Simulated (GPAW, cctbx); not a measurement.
# What do these deviations say about the bonding?

Fe3Ge, Pm-3m (no. 221), a = 3.6475 Å, b = 3.6475 Å, c = 3.6475 Å, α = 90.00°, β = 90.00°, γ = 90.00°.

| atom | mult. | x | y | z |
| --- | --- | --- | --- | --- |
| Ge1 | 1 | 0 | 0 | 0 |
| Fe1 | 3 | 0 | 1/2 | 1/2 |

The structure was built from the Cu3Au structure type, with a starting volume within about 10 % of a database entry's, and then relaxed; it need not be the stable form.

Absolute values of the static structure factors of the conventional cell from DFT (PBE, GPAW) against free spherical atoms, in electrons:

```csv
hkl,d (Å),free atoms,crystal
010,3.647,5.74,5.54
011,2.579,5.61,5.53
111,2.106,80.21,80.13
020,1.824,75.33,75.11
021,1.631,5.40,5.42
121,1.489,5.34,5.34
022,1.290,61.77,61.82
122,1.216,5.11,5.07
030,1.216,5.11,5.06
031,1.153,5.02,5.04
```

**Question.** Which way does charge move, and which reflections show it best?

Project each element's phase sum on the total phase. |F| rises if density moves to atoms that scatter in phase and falls if it moves to atoms that scatter against it; the rule is for low angles, since changes of shape take over beyond. Where all elements are in phase the terms compete, and the compactness of the donor's and the acceptor's density matters too.

| hkl | Ge in phase | Fe in phase | change (e) | (%) |
| --- | --- | --- | --- | --- |
| 010 | +1.0 | -1.0 | -0.21 | -3.6 |
| 011 | +1.0 | -1.0 | -0.08 | -1.4 |
| 111 | +1.0 | +3.0 | -0.08 | -0.1 |
| 020 | +1.0 | +3.0 | -0.23 | -0.3 |
| 021 | +1.0 | -1.0 | +0.02 | +0.4 |
| 121 | +1.0 | -1.0 | 0.00 | 0.0 |
| 022 | +1.0 | +3.0 | +0.06 | +0.1 |
| 122 | +1.0 | -1.0 | -0.04 | -0.8 |

Low-angle reflections that set elements apart and change by more than 0.05 e: 010 and 011. The signs fit a gain of density on Fe and a loss on Ge. The best witness is 010, -3.6 %, where Fe enters with -1.0. The real-space density agrees: Voronoi charges Ge +0.17, Fe -0.06 e. The shortest bond, Ge–Fe, has Δρ = 0.00 e/Å³ at its midpoint. Limits: a ferromagnetic start is the only order tried, and the real ground state may be antiferromagnetic or insulating.

Measured cost of the runs behind these results (Fe3Ge), on shared hosts:

| program | run | level | atoms | k-mesh | cutoff | hardware | wall time |
| --- | --- | --- | --- | --- | --- | --- | --- |
| GPAW | relaxation | PBE, spin-polarised | 4 | 5×5×5 | 570 eV | 4 MPI ranks of Arm Neoverse N1 | 16 s |
| GPAW | SCF and density | PBE, spin-polarised | 4 | 6×6×6 | 450 eV | 4 MPI ranks of Arm Neoverse N1 | 19 s |
| cctbx | structure factors | – | – | – | – | 1 thread of Arm Neoverse N1 | 0.41 s |

Each time is that of one step. Some steps read the files of earlier runs, which need not all be listed here.

[Outputs are excerpts: Python notices, other lines and further rows are left out; steps that failed or that the build refused (PBEsol, TPSS) are not shown.]

[Logs are printed without paths, hosts, clocks, repeated set-up lines and the standing remarks that a program may print on its own settings, such as how far it seeks lower states.]
